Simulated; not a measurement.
# Calculated records

**Random alloy of the tetragonal HfO2-TiO2 line, x = 0.0625 (96 atoms): from LDA to hybrid functionals**

The cell holds 96 atoms: 30 Hf, 64 O and 2 Ti. Cell: a = 10.122 Å, b = 10.122 Å, c = 10.427 Å, α = 90.0°, β = 90.0°, γ = 90.0°. It derives from HfO2 (tetragonal HfO2-TiO2) and TiO2, repeated 2×2×2. tetragonal HfO2-TiO2: 96 atoms, 2 of 32 Hf sites given to Ti at random, cell and internal coordinates interpolated linearly between the end members (Vegard's rule); not relaxed, displaced by a Gaussian of 0.02 A. Lattice constants are starting values near those of PBE.

```yaml
method: Kohn-Sham DFT, PBE, PAW (set soft_2), plane waves (and 4 further levels or steps)
program: unnamed code
settings_of_one_run: cutoff 420 eV, 1×1×1 k-mesh, Gaussian occupations, smearing width 0.025 eV, threads 4, repeats 1×1×1, PAW set soft 2
cost: 6 runs, 16 min in all on 4 threads of Arm Neoverse V2, shared host (the runs of this entry)
notes: One k-point samples the zone, so gaps and level spacings can miss the band edges. The geometry was built by rule, was displaced at random and isn’t relaxed at this level: its force components are 0.46 eV/Å r.m.s. The host structure and its lattice constant were typed by rule, without a check against the phase diagram. No spin–orbit coupling is included, so levels derived from the heavy atoms are approximate.
free_energy_per_atom: -5344.9889 eV/atom
density: 10.06 g/cm³
pressure: 2.472 GPa
r_m_s_force_component: 0.4614 eV/Å
spacing_of_highest_filled_and_lowest_empty_level: 2.27 eV
wall_time_of_the_6_dft_runs: 16 min
```

In order of size, the gap is 2.22 eV (LDA), 2.26 eV (PBEsol), 2.27 eV (PBE), 2.57 eV (r2SCAN) and 3.77 eV (HSE06). Among the changes of functional, dispersion, potentials or spin set against this reference, functional LDA moves the forces most, by 62 meV/Å r.m.s. (14 %).

[Logs are printed without paths, hosts, clocks, repeated set-up lines and the standing remarks that a program may print on its own settings, such as how far it seeks lower states.]

[Hosts, paths, dates, database ids (printed as entryN), source tags and the programs' standing remarks are cut or masked in the printed files.]
